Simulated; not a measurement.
**The 1T-PbO2 bilayer (AA) under a gate**

Aim: charge, voltage and capacitance of the 1T-PbO2 bilayer (AA) in a field-effect set-up.

Calculated with an electronic-structure code; plane-wave DFT, PBE-D3(BJ), built-in PAW.

This is a report of a sequence of runs, with most program output left out.

### 1. The starting structure

The cell holds 6 atoms: 4 O and 2 Pb. Cell: a = 2.874 Å, b = 2.874 Å, c = 45.622 Å, α = 90.0°, β = 90.0°, γ = 120.0°. Regions: layer 1: 1T-PbO2, 3 atoms (2 O and 1 Pb); layer 2: 1T-PbO2, 3 atoms (2 O and 1 Pb). Vacuum lies along c.

### 2. Relaxing the slab

The starting cell is a guess, so the in-plane lattice and the atoms are relaxed first, with the slab cut off from its images along the normal.

File input.yaml:

```yaml
crystal:
  lattice:
    - [2.874242, 0.0, 0.0]
    - [-1.437121, 2.4891665886, 0.0]
    - [0.0, 0.0, 45.6222714697]
  atoms:
    - { symbol: O, position: [0.6666666667, 0.3333333333, 0.4197511299] }
    - { symbol: Pb, position: [0.0, 0.0, 0.4439842037] }
    - { symbol: O, position: [0.3333333333, 0.6666666667, 0.4682172774] }
    - { symbol: O, position: [0.6666666667, 0.3333333333, 0.5317827226] }
    - { symbol: Pb, position: [0.0, 0.0, 0.5560157963] }
    - { symbol: O, position: [0.3333333333, 0.6666666667, 0.5802488701] }
  periodic: [true, true, false]
kpoints:
  mp_grid: { grid: [12, 12, 1] }
hamiltonian:
  xc: pbe
  dispersion: d3bj
scf:
  occupations: { method: fermi_dirac, width: 0.05 }
  convergence: { dr2_threshold: 1.0e-09 }
relax:
  f_tol: 0.004
  max_steps: 90
  cell: {}
output:
  write_potential: true
  write_density: true
  volumetric_format: npy
```

The run is started by

```bash
dft run input.yaml --threads 4 --pin off --max-ram 12288MiB --backend cpu --events-out ev --progress --plain --runs-dir out
```

Elapsed: 76 s, on 4 threads of Arm Neoverse V1, shared host; peak memory 0.95 GiB.

Step by step:

| step | energy less that of the first step (eV) | largest force component (eV/Å) | volume (Å³) |
| --- | --- | --- | --- |
| 1 | 0.0000 | 5.0199 | 326.40 |
| 2 | -4.5470 | 1.3406 | 358.96 |
| 3 | -6.1417 | 0.5820 | 393.07 |
| 4 | -6.6661 | 0.1711 | 425.21 |
| 5 | -6.6778 | 0.0423 | 430.70 |
| 6 | -6.6795 | 0.0446 | 430.83 |
| 7 | -6.6798 | 0.0012 | 431.08 |
| 8* | -7.1838 | 0.0062 | 431.08 |
| 9 | -7.2859 | 0.0090 | 447.20 |
| 10 | -7.2879 | 0.0114 | 459.81 |
| 11 | -7.2933 | 0.0020 | 456.68 |
| 12* | -7.3174 | 0.0010 | 456.68 |
| 13 | -7.3172 | 0.0002 | 457.02 |
| 14* | -7.3174 | 0.0002 | 457.02 |

Relaxation steps marked * repeat the geometry before them on a plane-wave basis chosen anew for their cell, so energy and pressure can jump there.

Forces are held to the 12 operations that the run works with; a distortion that breaks them can't arise in this run.

| cell as run | before | after | change |
| --- | --- | --- | --- |
| a (Å) | 2.874 | 3.401 | +18.3 % |
| b (Å) | 2.874 | 3.401 | +18.3 % |

The atoms that moved most (Å, along periodic axes as changes of fractional coordinates times the final cell, across vacuum about the mean position):

| atom | dx | dy | dz | length |
| --- | --- | --- | --- | --- |
| O1 | 0.000 | 0.000 | 0.327 | 0.327 |
| O6 | 0.000 | 0.000 | -0.327 | 0.327 |
| Pb5 | 0.000 | 0.000 | -0.287 | 0.287 |
| Pb2 | 0.000 | 0.000 | 0.287 | 0.287 |
| O4 | 0.000 | 0.000 | -0.243 | 0.243 |
| O3 | 0.000 | 0.000 | 0.243 | 0.243 |

The relaxed structure:

```xyz
6
Lattice="3.4011 0.0000 0.0000 -1.7005 2.9454 0.0000 0.0000 0.0000 45.6223" Properties=species:S:1:pos:R:3
O     1.7005    0.9818   19.4768
Pb    0.0000    0.0000   20.5422
O     0.0000    1.9636   21.6041
O     1.7005    0.9818   24.0181
Pb    0.0000    0.0000   25.0801
O     0.0000    1.9636   26.1455
```

The lattice constant a goes from 2.874 to 3.401 Å.

### 3. Gated layer, added electrons 0, start network

The slab is cut off from its images along the normal. A charged sheet stands for each gate, the layer takes the opposite charge, and a barrier ahead of the sheet keeps electrons from leaking to it. The uncharged case sets the zero; a dense mesh is needed because few carriers fill a small part of the zone.

The cell differs from the one that the last finished run ended in (c 45.622 → 43.969 Å).

File input.yaml:

```yaml
crystal:
  lattice:
    - [3.4010625787, 0.0, 0.0]
    - [-1.7005312894, 2.9454065931, 0.0]
    - [0.0, 0.0, 43.968665901]
  atoms:
    - { symbol: O, position: [0.6666666667, 0.3333333333, 0.4241657011] }
    - { symbol: Pb, position: [0.0, 0.0, 0.4483957906] }
    - { symbol: O, position: [0.3333333333, 0.6666666667, 0.472548549] }
    - { symbol: O, position: [0.6666666667, 0.3333333333, 0.527451451] }
    - { symbol: Pb, position: [0.0, 0.0, 0.5516042094] }
    - { symbol: O, position: [0.3333333333, 0.6666666667, 0.5758342989] }
  periodic: [true, true, false]
  symmetry: { detect: true }
kpoints:
  mp_grid: { grid: [60, 60, 1] }
  band_path:
    path: [[0, 0, 0], [0.5, 0, 0], [0.33333333, 0.33333333, 0], [0, 0, 0]]
    npoints: 16
hamiltonian:
  xc: pbe
  dispersion: d3bj
scf:
  occupations: { method: fermi_dirac, width: 0.02585 }
  convergence: { dr2_threshold: 1.0e-10 }
output:
  forces: true
  eigenvalues: true
  dos: { projected: true, e_range: [-3, 3], de: 0.01 }
  write_potential: true
  write_density: true
  volumetric_format: npy
  elf: true
external_charges:
  - { charge: 0, barrier: 10, axis: 3, height: 28.319, sigma: 0.25 }
```

Elapsed: 3.6 min, on 4 threads; peak memory 3.1 GiB.

Numbers from this step:

- gap along the path: 0.9210 eV
- smallest direct gap along the path: 1.266 eV
- gap, the smaller of path and mesh: 0.9210 eV
- potential beyond the upper barrier and gate, less the barrier, from the Fermi level: 7.476 eV

Running mean over a fixed 2.8 Å (it still follows the layers) of the planar mean; beyond a gate it holds the 10 eV model barrier. Electron's electrostatic potential energy less the Fermi level against z:

| z (Å) | electron's electrostatic potential energy less the Fermi level (eV) |
| --- | --- |
| 4 | 7.49 |
| 5 | 7.49 |
| 6 | 7.49 |
| 7 | 7.49 |
| 8 | 7.49 |
| 9 | 7.49 |
| 10 | 7.49 |
| 11 | 7.49 |
| 12 | 7.49 |
| 13 | 7.49 |
| 14 | 7.49 |
| 15 | 7.49 |
| 16 | 7.47 |
| 17 | 6.52 |
| 18 | 1.33 |
| 19 | -5.12 |
| 20 | -7.09 |
| 21 | -1.65 |
| 22 | 1.88 |
| 23 | -1.84 |
| 24 | -7.19 |
| 25 | -4.94 |
| 26 | 1.53 |
| 27 | 7.10 |
| 28 | 11.3 |
| 29 | 14.9 |
| 30 | 17.4 |
| 31 | 17.5 |
| 32 | 17.5 |
| 33 | 17.5 |
| 34 | 17.5 |
| 35 | 17.5 |
| 36 | 17.5 |
| 37 | 17.5 |
| 38 | 17.5 |
| 39 | 17.5 |
| 40 | 17.5 |

The density of states has structure finer than the step of the table below, so its rows give means over 0.2 eV, whole bins alone (the curve runs from -3 to 2.38 eV). Peaks (eV: height): -1.96: 22.2, -1.54: 7.49, -0.98: 16.7, -0.86: 23.4, -0.79: 20.4, -0.61: 28.1, -0.53: 23.7.

The density of states by energy, zero at the Fermi level of the run, which the smearing sets inside the gap; means over each step:

| energy (eV) | density of states (states/eV a cell) |
| --- | --- |
| -2.8 | 3.56 |
| -2.6 | 3.44 |
| -2.4 | 3.32 |
| -2.2 | 3.54 |
| -2.0 | 6.88 |
| -1.8 | 4.34 |
| -1.6 | 5.18 |
| -1.4 | 1.54 |
| -1.2 | 3.29 |
| -1.0 | 11.2 |
| -0.8 | 12.4 |
| -0.6 | 14.4 |
| -0.4 | 0 |
| -0.2 | 0 |
| 0.0 | 0 |
| 0.2 | 0 |
| 0.4 | 0.0789 |
| 0.6 | 0.169 |
| 0.8 | 0.192 |
| 1.0 | 0.219 |
| 1.2 | 0.392 |
| 1.4 | 0.677 |
| 1.6 | 0.782 |
| 1.8 | 0.923 |
| 2.0 | 1.13 |
| 2.2 | 1.44 |

Projected DOS per atom over height of the atomic layer and energy from the Fermi level. Layers: O Pb O O Pb O from below.

Ten even steps from '_' (0.00 states/eV) to '@' (3.76 states/eV), each cell a mean:
```
____________
____________
____________
____________
____________
____________
____________
____________
____________
____________
____________
..__....__..
##__%%%%__##
@@__####__@@
::__::::__::
..__....__..
--__::::__--
--__====__--
::__::::__::
..__....__..
..__::::__..
::__::::__::
```
Columns: height of the atomic layer (Å) from 18.6 to 25.3 (not evenly spaced); rows upwards: energy from the Fermi level (eV) from -2.98 to 2.37.

The electronic bands at the labelled points (eV, zero at the Fermi level of the run, which the smearing sets inside the gap):

| point | band 23 | band 24 | band 25 | band 26 | band 27 | band 28 | band 29 | band 30 |
| --- | --- | --- | --- | --- | --- | --- | --- | --- |
| Γ | -1.00 | -0.93 | -0.93 | -0.87 | 0.40 | 1.21 | 4.52 | 4.81 |
| halfway | -0.97 | -0.92 | -0.81 | -0.62 | 2.01 | 2.15 | 5.74 | 6.18 |
| M | -0.86 | -0.71 | -0.68 | -0.65 | 2.65 | 2.73 | 5.99 | 6.20 |
| halfway | -1.01 | -0.80 | -0.63 | -0.55 | 2.95 | 2.96 | 6.75 | 7.02 |
| K | -0.90 | -0.90 | -0.55 | -0.55 | 3.16 | 3.24 | 7.85 | 8.54 |
| halfway | -1.26 | -0.98 | -0.81 | -0.53 | 2.33 | 2.35 | 6.26 | 6.76 |
| Γ | -1.00 | -0.93 | -0.93 | -0.87 | 0.40 | 1.21 | 4.52 | 4.81 |

Electrostatic potential energy in the ca plane at fractional y = 0.000, with atoms of Pb within 0.2 Å of it. With pseudopotentials it is smooth inside the atoms' cores, unlike the true potential.

Ten even steps from '0' (-47 eV) to '9' (0 eV), each cell a mean:
```
99999999999999999999730220389999850120178999
99999999999999999999862002689999873000589999
99999999999999999999987557899999987656889999
99999999999999999999988888999999998888899999
99999999999999999999998888999999998888899999
99999999999999999999988778899999988778899999
99999999999999999999874224789999985213789999
99999999999999999999840000589999861000379999
99999999999999999999720330379999840241168999
```
Columns run along c (16.0 Å, from fractional 0.25 to 0.62 of the cell; values clipped at the 3rd and 97th percentile), rows up along a (3.4 Å). Atoms in or near the plane, at fractional coordinates: Pb at (0.45, 0.00), Pb at (0.55, 0.00).

Valence density in the ca plane at fractional y = 0.000, with atoms of Pb within 0.2 Å of it. It is the smooth field of the valence electrons, not physical close to the nuclei.

Values in units of 1e0 e/Å³, 5 rows by 16 columns, each cell a mean:
```
0.0 0.0 0.0 0.0 0.0 0.0 0.0 0.3 4.1 1.5 0.0 0.1 1.8 3.8 0.2 0.0
0.0 0.0 0.0 0.0 0.0 0.0 0.0 0.2 0.5 0.3 0.1 0.1 0.3 0.5 0.2 0.0
0.0 0.0 0.0 0.0 0.0 0.0 0.0 0.2 0.2 0.3 0.1 0.1 0.3 0.2 0.2 0.0
0.0 0.0 0.0 0.0 0.0 0.0 0.0 0.2 0.9 0.5 0.1 0.1 0.5 0.9 0.2 0.0
0.0 0.0 0.0 0.0 0.0 0.0 0.0 0.4 5.6 1.9 0.0 0.1 2.4 5.3 0.3 0.0
```
Columns run along c (16.0 Å, from fractional 0.25 to 0.62 of the cell), rows up along a (3.4 Å). Atoms in or near the plane, at fractional coordinates: Pb at (0.45, 0.00), Pb at (0.55, 0.00).

ELF in the ca plane at fractional y = 0.000, with atoms of Pb within 0.2 Å of it. It is the smooth field of the valence electrons, not physical close to the nuclei.

Ten even steps from '0' (0.00) to '9' (0.53), each cell a mean:
```
00000000000000000001364004631000255102641000
00000000000000000001245446421000235545531000
00000000000000000123444444442002443444444210
00000000000000000247874224785104885223688531
00000000000000000258984225896104996213799631
00000000000000000136753333564003664333566420
00000000000000000012335555331001234555432100
00000000000000000001355225521000246314631000
00000000000000000001363003631000254001642000
```
Columns run along c (16.0 Å, from fractional 0.25 to 0.62 of the cell), rows up along a (3.4 Å). Atoms in or near the plane, at fractional coordinates: Pb at (0.45, 0.00), Pb at (0.55, 0.00).

The gap, the smaller of path and mesh, is 0.921 eV.

### 4. Gated layer, added electrons 1×10¹³ per cm², start atoms

input.yaml, the sections that differ from step 3:

```yaml
total_charge: -0.010018
kpoints:
  mp_grid: { grid: [60, 60, 1] }
output:
  forces: true
  eigenvalues: true
  write_potential: true
  write_density: true
  volumetric_format: npy
external_charges:
  - { charge: 0, barrier: 10, axis: 3, height: 28.319, sigma: 0.25 }
  - { charge: 0.010018, axis: 3, height: 29.819, sigma: 0.42 }
# crystal, hamiltonian, scf: as in step 3
```

Elapsed: 4 min, on 4 threads; peak memory 3.2 GiB; 16 min of CPU time.

Numbers from this step:

```yaml
energy_at_zero_smearing: -26077.8168 eV
potential_beyond_the_upper_barrier_and_gate_less_the_barrier_from_the_fermi_level: 6.267 eV
```

Force by atom:

| atom | x (eV/Å) | y (eV/Å) | z (eV/Å) | size |
| --- | --- | --- | --- | --- |
| O1 | 0.0000 | 0.0000 | 0.0064 | 0.0064 |
| Pb2 | 0.0000 | 0.0000 | -0.0210 | 0.0210 |
| O3 | 0.0000 | 0.0000 | 0.0167 | 0.0167 |
| O4 | 0.0000 | 0.0000 | 0.0224 | 0.0224 |
| Pb5 | 0.0000 | 0.0000 | -0.0695 | 0.0695 |
| O6 | 0.0000 | 0.0000 | 0.0405 | 0.0405 |

Against the uncharged case this takes +1.21 V.

### 5. Gated layer, added electrons 2×10¹³ per cm², start atoms

input.yaml, as its differences from that of step 4:

```diff
@@ -14,3 +14,3 @@
   symmetry: { detect: true }
-total_charge: -0.010018
+total_charge: -0.020035
 kpoints:
@@ -31,2 +31,2 @@
   - { charge: 0, barrier: 10, axis: 3, height: 28.319, sigma: 0.25 }
-  - { charge: 0.010018, axis: 3, height: 29.819, sigma: 0.42 }
+  - { charge: 0.020035, axis: 3, height: 29.819, sigma: 0.42 }
```

The job ended after 3.9 min (4 threads; peak memory 3.2 GiB).

Against the uncharged case this takes +2.01 V.

### 6. Gated layer, added electrons 4×10¹³ per cm², start atoms

input.yaml, as its differences from that of step 5:

```diff
@@ -14,3 +14,3 @@
   symmetry: { detect: true }
-total_charge: -0.020035
+total_charge: -0.04007
 kpoints:
@@ -31,2 +31,2 @@
   - { charge: 0, barrier: 10, axis: 3, height: 28.319, sigma: 0.25 }
-  - { charge: 0.020035, axis: 3, height: 29.819, sigma: 0.42 }
+  - { charge: 0.04007, axis: 3, height: 29.819, sigma: 0.42 }
```

Run time: 3.8 min. Hardware: 4 threads; peak memory 3.2 GiB.

Against the uncharged case this takes +3.57 V.

### 7. Gated layer, added electrons 7×10¹³ per cm², start atoms

input.yaml, as its differences from that of step 6:

```diff
@@ -14,3 +14,3 @@
   symmetry: { detect: true }
-total_charge: -0.04007
+total_charge: -0.070123
 kpoints:
@@ -31,2 +31,2 @@
   - { charge: 0, barrier: 10, axis: 3, height: 28.319, sigma: 0.25 }
-  - { charge: 0.04007, axis: 3, height: 29.819, sigma: 0.42 }
+  - { charge: 0.070123, axis: 3, height: 29.819, sigma: 0.42 }
```

Wall time 3.9 min (4 threads); peak memory 3.2 GiB; 16 min of CPU time.

Against the uncharged case this takes +5.84 V.

### 8. Gated layer, added electrons 11×10¹³ per cm², start atoms

input.yaml, as its differences from that of step 7:

```diff
@@ -14,3 +14,3 @@
   symmetry: { detect: true }
-total_charge: -0.070123
+total_charge: -0.110193
 kpoints:
@@ -31,2 +31,2 @@
   - { charge: 0, barrier: 10, axis: 3, height: 28.319, sigma: 0.25 }
-  - { charge: 0.070123, axis: 3, height: 29.819, sigma: 0.42 }
+  - { charge: 0.110193, axis: 3, height: 29.819, sigma: 0.42 }
```

Elapsed: 3.9 min, on 4 threads; peak memory 3.2 GiB.

Against the uncharged case this takes +8.76 V.

### 9. Gated layer, added electrons -2×10¹³ per cm²

input.yaml, the sections that differ from step 8:

```yaml
total_charge: 0.020035
kpoints:
  mp_grid: { grid: [60, 60, 1] }
  band_path:
    path: [[0, 0, 0], [0.5, 0, 0], [0.33333333, 0.33333333, 0], [0, 0, 0]]
    npoints: 16
output:
  forces: true
  eigenvalues: true
  dos: { projected: true, e_range: [-3, 3], de: 0.01 }
  write_potential: true
  write_density: true
  volumetric_format: npy
  elf: true
external_charges:
  - { charge: 0, barrier: 10, axis: 3, height: 28.319, sigma: 0.25 }
  - { charge: -0.020035, axis: 3, height: 29.819, sigma: 0.42 }
# crystal, hamiltonian, scf: as in step 8
```

Wall time 4.3 min (4 threads); peak memory 3.1 GiB.

Against the uncharged case this takes -1.91 V.

### 10. Gated layer, added electrons -6×10¹³ per cm²

input.yaml, as its differences from that of step 9:

```diff
@@ -14,3 +14,3 @@
   symmetry: { detect: true }
-total_charge: 0.020035
+total_charge: 0.060105
 kpoints:
@@ -36,2 +36,2 @@
   - { charge: 0, barrier: 10, axis: 3, height: 28.319, sigma: 0.25 }
-  - { charge: -0.020035, axis: 3, height: 29.819, sigma: 0.42 }
+  - { charge: -0.060105, axis: 3, height: 29.819, sigma: 0.42 }
```

It took 4.4 min on 4 threads; peak memory 3.1 GiB.

Against the uncharged case this takes -4.82 V.

### 11. The series together

This step: plane-wave DFT, PBE-D3(BJ), built-in PAW; charging by gates.

The potential behind each gate is read from every run and counted from the uncharged case.

Voltage on the gate against the layer's Fermi level, from the uncharged case. Table of gate voltage by added electrons:

| added electrons (10¹³ per cm²) | gate voltage (V) |
| --- | --- |
| -6.00 | -4.82 |
| -2.00 | -1.91 |
| 0.00 | 0 |
| 1.00 | 1.21 |
| 2.00 | 2.01 |
| 4.00 | 3.57 |
| 7.00 | 5.84 |
| 11.00 | 8.76 |

Charge step over voltage step between neighbouring densities. The total capacitance by added electrons:

| added electrons (10¹³ per cm²) | total capacitance (µF/cm²) |
| --- | --- |
| -4.00 | 2.20 |
| -1.00 | 1.67 |
| 0.50 | 1.33 |
| 1.50 | 2.00 |
| 3.00 | 2.05 |
| 5.50 | 2.12 |
| 9.00 | 2.20 |

Work function of the face away from the gate. Table of work function of the far face by added electrons:

| added electrons (1e13 /cm²) | work function of the far face (eV) |
| --- | --- |
| -6.00 | 7.81 |
| -2.00 | 7.86 |
| 0.00 | 7.49 |
| 1.00 | 7.09 |
| 2.00 | 7.08 |
| 4.00 | 7.06 |
| 7.00 | 7.01 |
| 11.00 | 6.95 |

By hand: 10¹³ electrons per cm² are 0.001 e/Å², which by Gauss's law end a field of 0.181 V/Å. At 11×10¹³ electrons per cm² the field towards a gate is 1.990 V/Å, which over the 4.5 Å from the outer atoms would drop 8.96 V; the run needs 8.76 V.

### 12. Relaxing the charged layer, added electrons -6×10¹³ per cm²

This step: plane-wave DFT, PBE-D3(BJ), built-in PAW.

The charged layer is pulled towards the gate and its bonds change, so the atoms are relaxed with one height held.

input.yaml, the sections that differ from step 10:

```yaml
kpoints:
  mp_grid: { grid: [24, 24, 1] }
scf:
  occupations: { method: fermi_dirac, width: 0.05 }
  convergence: { dr2_threshold: 1.0e-09 }
relax:
  f_tol: 0.003
  max_steps: 50
  constraints: [{ site: 3, fix: z }]
output:
  write_potential: true
  write_density: true
  volumetric_format: npy
# crystal, total_charge, hamiltonian, external_charges: as in step 10
```

The job ended after 94 s (4 threads; peak memory 1.1 GiB; 6.2 min of CPU time).

The steps of the relaxation:

| step | energy less that of the first step (eV) | largest force component (eV/Å) |
| --- | --- | --- |
| 1 | 0.0000 | 0.3416 |
| 2 | -0.0039 | 0.0541 |
| 3 | -0.0041 | 0.0010 |

The run keeps the 6 symmetry operations that it works with, so distortions that break them were not tested.

The atoms that moved most (Å):

| atom | dx | dy | dz | length |
| --- | --- | --- | --- | --- |
| Pb2 | 0.000 | 0.000 | 0.032 | 0.032 |
| O1 | 0.000 | 0.000 | 0.031 | 0.031 |
| O3 | 0.000 | 0.000 | 0.029 | 0.029 |
| Pb5 | 0.000 | 0.000 | 0.016 | 0.016 |
| O6 | 0.000 | 0.000 | -0.011 | 0.011 |

The relaxed structure:

```xyz
6
Lattice="3.4011 0.0000 0.0000 -1.7005 2.9454 0.0000 0.0000 0.0000 43.9687" Properties=species:S:1:pos:R:3
O     1.7005    0.9818   18.6813
Pb    0.0000    0.0000   19.7475
O     0.0000    1.9636   20.8059
O     1.7005    0.9818   23.1913
Pb    0.0000    0.0000   24.2694
O     0.0000    1.9636   25.3080
```

Numbers from this step:

* energy at zero smearing: -26077.1532 eV
* potential beyond the upper barrier and gate, less the barrier, from the Fermi level: 12.10 eV

The relaxation took 3 steps and lowered the energy by 0.0041 eV; the largest force on the free atoms ends at 1.0e-3 eV/Å.

(Part 1 of 2 ends here.)

[Logs are printed without paths, hosts, clocks, repeated set-up lines and the standing remarks that a program may print on its own settings, such as how far it seeks lower states.]

[Hosts, paths, dates, database ids (printed as entryN), source tags and the programs' standing remarks are cut or masked in the printed files.]

[Maps of the electrostatic potential energy from the program leave out the sawtooth potential of an applied field or a dipole correction, so their vacuum need not be flat; planar profiles and work functions include it.]
